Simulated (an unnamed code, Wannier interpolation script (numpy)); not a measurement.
# 1T ReFI monolayer: anomalous Hall and Nernst conductivities from Wannier functions, part 3 of 3

Wanted: a Wannier model of 1T ReFI monolayer with spin–orbit coupling, checked against the run, and its Hall response.

unnamed code; PBE, plane waves, spinors with spin–orbit coupling; Wannier interpolation.

So far. Step 7 (Berry-phase sums): On the meshes from coarse to fine the spin Hall component z:xy at 300 K reads -0.532, -0.533 and -0.533 (hbar/e) e²/h. The last step changes it by under 1 %, so at the Fermi energy the sum has settled for this model. Step 8 (A second gauge): On the same mesh the Hall value goes from -0.962 to -0.792 e²/h, a change of 18 %, so this choice matters. The Nernst value goes from -1.4 to -0.59 nA/K.

### 9. A variant

Level of this step: Wannier interpolation of PBE plane-wave DFT on spinors with spin-orbit coupling, norm-conserving fully relativistic potentials; rigid bands, intrinsic parts; majority spin along the axis (Wannier interpolation script (numpy)).

One choice of the model is changed to see whether the results hang on it: a narrow outer window.

berry.in

```
seed = w
model = projections
fermi_energy = 0.66497
temperature = 300
threads = 4
electrons = 21
moments = 0.000 -0.000 0.593  0.000 -0.000 0.049  0.000 0.000 0.011
meshes = 52 52 1  108 108 1
reduce_mesh = true
frozen_window = -23.15 2.91
subspace_iterations = 15
spread_steps = 150
start = atomic
broadening = 0.2
outer_window = -23.15 4.94
bands_file = bands.tsv
path = 0 0 0  0.5 0 0  0.33333333 0.33333333 0  0 0 0
check_window = 1.5
```

Started as:

```console
python berry.py berry.in
```

The program printed:

```text
Wannier interpolation of Berry-phase quantities

 bands 56, functions 28, k-points 16 (4 4 1), neighbours 8
 states in the outer window: 28 to 32; frozen: 26 to 26
 subspace: Omega_I = 35.8028 A^2 after 7 iterations; least singular value of the projections 3.81e-01; spread descent 150 steps; share on the trial orbitals 0.9986
 total spread 45.3128 A^2
   n      centre (A)                     spread (A^2)
   1   -0.0022   -0.0170    8.2362     4.9726
   2    0.0152   -0.0029    7.5803     6.9288
   3   -0.0004   -0.0056    7.9953     1.4566
   4    0.0006    0.0024    8.0329     1.5948
   5   -0.0001    0.0526    7.9984     1.5567
   6    0.0009    0.0572    7.9819     1.7211
[...]
sums are averaged over 6 operations of the point group (3 with time reversal)
 Fermi level of the model for 21 electrons at 300 K: 0.6595 eV (-5 meV from the typed one)

 bands on the path within 1.5 eV of the Fermi level: miss against the run's own, r.m.s. 27.9 meV, largest 111 meV (665 levels)
 model ready after 2 s

 anomalous Hall conductivity at the Fermi level (S/cm)
   mesh            T = 0: yz          zx          xy    |  T: yz          zx          xy       seconds   points summed
   52   52    1          0.0         0.0      -180.0  |         0.0         0.0      -171.0       1.1      2704
  108  108    1          0.0         0.0      -146.3  |         0.0         0.0      -152.6       0.9      2176
 mesh 52 52 1: spin Hall z:xy x:yz y:zx    -107.9      -9.9     -13.2; orbital    -198.4     -63.1      49.7; Nernst   0.000   0.000  -0.465
 mesh 108 108 1: spin Hall z:xy x:yz y:zx    -101.3      -9.9     -12.9; orbital    -200.9     -63.3      47.0; Nernst   0.000   0.000  -0.686
 largest part removed by the averaging on the shifted mesh 52 52 1 (noise of model and mesh): ahc 0, shc 35, ohc 61

 at the Fermi level, T = 300 K: states below 21.001, density of states 2.587 /eV a cell
 anomalous Nernst conductivity yz zx xy (A/(m K)):     0.000     0.000    -0.686
 plasma energies xx yy zz (eV):    1.258    1.258    0.000
 spin moment of the model (muB):    0.000    0.000    0.822
 orbital moment about the atoms (muB):   0.0000   0.0000   0.2182
 spin Hall conductivity ((hbar/e) S/cm); rows current, columns field
   x        -4.4        0.0        0.0
             0.0        4.4       -9.9
             0.0       12.9        0.0
   y         0.0        4.4        9.9
             4.4        0.0        0.0
           -12.9        0.0        0.0
   z         0.0     -101.3        0.0
           101.3        0.0        0.0
             0.0        0.0        0.0
 orbital (atom-centred) Hall conductivity ((hbar/e) S/cm); rows current, columns field
   x        63.4        0.0        0.0
             0.0      -63.4      -63.3
             0.0      -47.0        0.0
   y         0.0      -63.4       63.3
           -63.4        0.0        0.0
            47.0        0.0        0.0
   z         0.0     -200.9        0.0
           200.9        0.0        0.0
             0.0        0.0        0.0
 Berry curvature dipole D_ab:   0.0000  -0.0017   0.0000   0.0017   0.0000   0.0000   0.0000   0.0000   0.0000

[...]
done after 4 s
```

Run time: 4.8 s. Hardware: 4 threads of Intel Xeon Platinum 8488C (Sapphire Rapids), shared host; peak memory 0.1 GiB.

Numbers from this step:

| Property | Result |
| --- | --- |
| gauge-invariant spread | 35.80 Å² |
| miss along the path near the Fermi energy, r.m.s. | 0.02789 eV |
| miss along the path near the Fermi energy, largest | 0.1113 eV |
| total spread | 45.31 Å² |

On the same mesh the Hall value goes from -0.962 to -0.628 e²/h, a change of 35 %, so this choice matters. The Nernst value goes from -1.4 to -1.1 nA/K.

### 10. Another try

One choice of the model is changed to see whether the results hang on it: neither subspace iterations nor spread descent (projections alone).

berry.in: that of step 9 with these lines changed.

```diff
@@ -9,8 +9,8 @@
 reduce_mesh = true
+outer_window = -23.15 10.28
 frozen_window = -23.15 2.91
-subspace_iterations = 15
-spread_steps = 150
 start = atomic
 broadening = 0.2
-outer_window = -23.15 4.94
+spread_steps = 0
+subspace_iterations = 0
 bands_file = bands.tsv
```

Started as:

```console
python berry.py berry.in
```

The program printed:

```text
Wannier interpolation of Berry-phase quantities

 bands 56, functions 28, k-points 16 (4 4 1), neighbours 8
 states in the outer window: 44 to 47; frozen: 26 to 26
 subspace: Omega_I = 33.1930 A^2 [...]; least singular value of the projections 5.04e-01; [...]; share on the trial orbitals 0.9860
 total spread 43.2776 A^2
   n      centre (A)                     spread (A^2)
   1    0.0000    0.0000    8.2668     3.1753
   2    0.0000    0.0000    8.2548     3.3103
   3    0.0000    0.0000    7.9807     1.4691
   4    0.0000    0.0000    7.9579     1.5700
   5    0.0000    0.0380    8.0060     1.5336
   6    0.0000    0.0391    7.9996     1.5862
[...]
sums are averaged over 6 operations of the point group (3 with time reversal)
 Fermi level of the model for 21 electrons at 300 K: 0.6597 eV (-5 meV from the typed one)

 bands on the path within 1.5 eV of the Fermi level: miss against the run's own, r.m.s. 20.5 meV, largest 102 meV (660 levels)
 model ready after 0 s

 anomalous Hall conductivity at the Fermi level (S/cm)
   mesh            T = 0: yz          zx          xy    |  T: yz          zx          xy       seconds   points summed
   52   52    1          0.0         0.0      -218.6  |         0.0         0.0      -213.9       1.1      2704
  108  108    1          0.0         0.0      -217.9  |         0.0         0.0      -219.1       0.9      2176
 mesh 52 52 1: spin Hall z:xy x:yz y:zx    -125.1     -11.9     -16.1; orbital    -187.5     -75.6      24.6; Nernst   0.000   0.000  -0.644
 mesh 108 108 1: spin Hall z:xy x:yz y:zx    -127.8     -11.9     -16.1; orbital    -186.4     -75.6      25.8; Nernst   0.000   0.000  -0.716
 largest part removed by the averaging on the shifted mesh 52 52 1 (noise of model and mesh): ahc 0, shc 4, ohc 6

 at the Fermi level, T = 300 K: states below 21.000, density of states 2.478 /eV a cell
 anomalous Nernst conductivity yz zx xy (A/(m K)):     0.000     0.000    -0.716
 plasma energies xx yy zz (eV):    1.297    1.297    0.000
 spin moment of the model (muB):    0.000    0.000    0.837
 orbital moment about the atoms (muB):   0.0000   0.0000   0.2202
 spin Hall conductivity ((hbar/e) S/cm); rows current, columns field
   x        -5.8        0.0        0.0
             0.0        5.8      -11.9
             0.0       16.1        0.0
   y         0.0        5.8       11.9
             5.8        0.0        0.0
           -16.1        0.0        0.0
   z         0.0     -127.8        0.0
           127.8        0.0        0.0
             0.0        0.0        0.0
 orbital (atom-centred) Hall conductivity ((hbar/e) S/cm); rows current, columns field
   x        49.8        0.0        0.0
             0.0      -49.8      -75.6
             0.0      -25.8        0.0
   y         0.0      -49.8       75.6
           -49.8        0.0        0.0
            25.8        0.0        0.0
   z         0.0     -186.4        0.0
           186.4        0.0        0.0
             0.0        0.0        0.0
 Berry curvature dipole D_ab:   0.0000  -0.0026   0.0000   0.0026   0.0000   0.0000   0.0000   0.0000   0.0000

[...]
done after 3 s
```

It took 2.9 s on 4 threads; peak memory 0.1 GiB; 8.9 s of CPU time.

Read from the output:

```yaml
gauge_invariant_spread: 33.19 Å²
miss_along_the_path_near_the_fermi_energy_r_m_s: 0.02051 eV
miss_along_the_path_near_the_fermi_energy_largest: 0.1016 eV
total_spread: 43.28 Å²
```

On the same mesh the Hall value goes from -0.962 to -0.901 e²/h, a change of 6.3 %. The Nernst value goes from -1.4 to -1.1 nA/K.

### 11. Summary of results

| Item | Value |
| --- | --- |
| state | ferromagnetic |
| anomalous Hall conductivity at 300 K, σ_xy | -0.961 e²/h |
| anomalous Nernst conductivity at 300 K | -1.4 nA/K, in doubt |
| spin Hall conductivity z:xy (spin:current,field) at 300 K | -0.533 (hbar/e) e²/h |
| Wannier functions | 28, miss along the path 18 meV r.m.s. near the Fermi energy |
| direct gap above the lowest 29 bands | open |
| Chern numbers of the planes | 2 |

What this shows: At 300 K the intrinsic Hall conductivity of the sheet is -0.961 e²/h (in doubt, see below). The spin Hall conductivity z:xy is -0.533 (hbar/e) e²/h. Within ±1.0 eV this spin Hall component is largest in size, about -0.81, with the Fermi energy shifted by -0.80 eV; away from zero shift the mesh wasn't checked. A finite Chern number means a quantised Hall conductance where the Fermi energy lies in the gap. But these bands overlap the next ones in energy by 0.44 eV, so the system conducts: the index belongs to the lowest 29 bands, and no quantised response follows. A mesh can miss a narrow touching and give a false number, so a finite value wants a check on a finer mesh. Semilocal functionals can invert narrow gaps falsely. Two sets of Wannier functions give Hall values 18 % apart on the same mesh. In doubt: the Hall value (on a common mesh another Wannier model of this state gives -0.628 against -0.962 for one component) and the Nernst value (on a common mesh another Wannier model of this state gives -0.59 against -1.39 for one component). A shift of the Fermi energy by ±0.1 eV moves the largest component between -1.15 and -0.351 e²/h, so doping, disorder or another functional can change it much. The curvature on the map reaches about 65 Å². In the results only the spin Hall component with the spin along the moments is given; where spin–orbit splittings are small, it also hangs on the damping of close pairs (0.02 eV here). Only the intrinsic part is computed; wherever there are carriers, scattering adds side-jump and skew parts of either sign. The typed magnetic state was kept; it was not shown to be the lowest, and a real sample may order otherwise. Without a Hubbard U, semilocal functionals describe the d shells of such compounds poorly.

[Logs and program files are shortened in this print: banners, set-up blocks, solver, clock and traceback lines can be left out without a mark of their own.]

[Logs are printed without paths, hosts, clocks, repeated set-up lines and the standing remarks that a program may print on its own settings, such as how far it seeks lower states.]

[Hosts, paths, dates, database ids (printed as entryN), source tags and the programs' standing remarks are cut or masked in the printed files.]

[Where a cell is said to come from a database of computed structures, the database is the Materials Project.]

[Lattice constants of own cells that a recipe calls measured were typed without a cited source.]
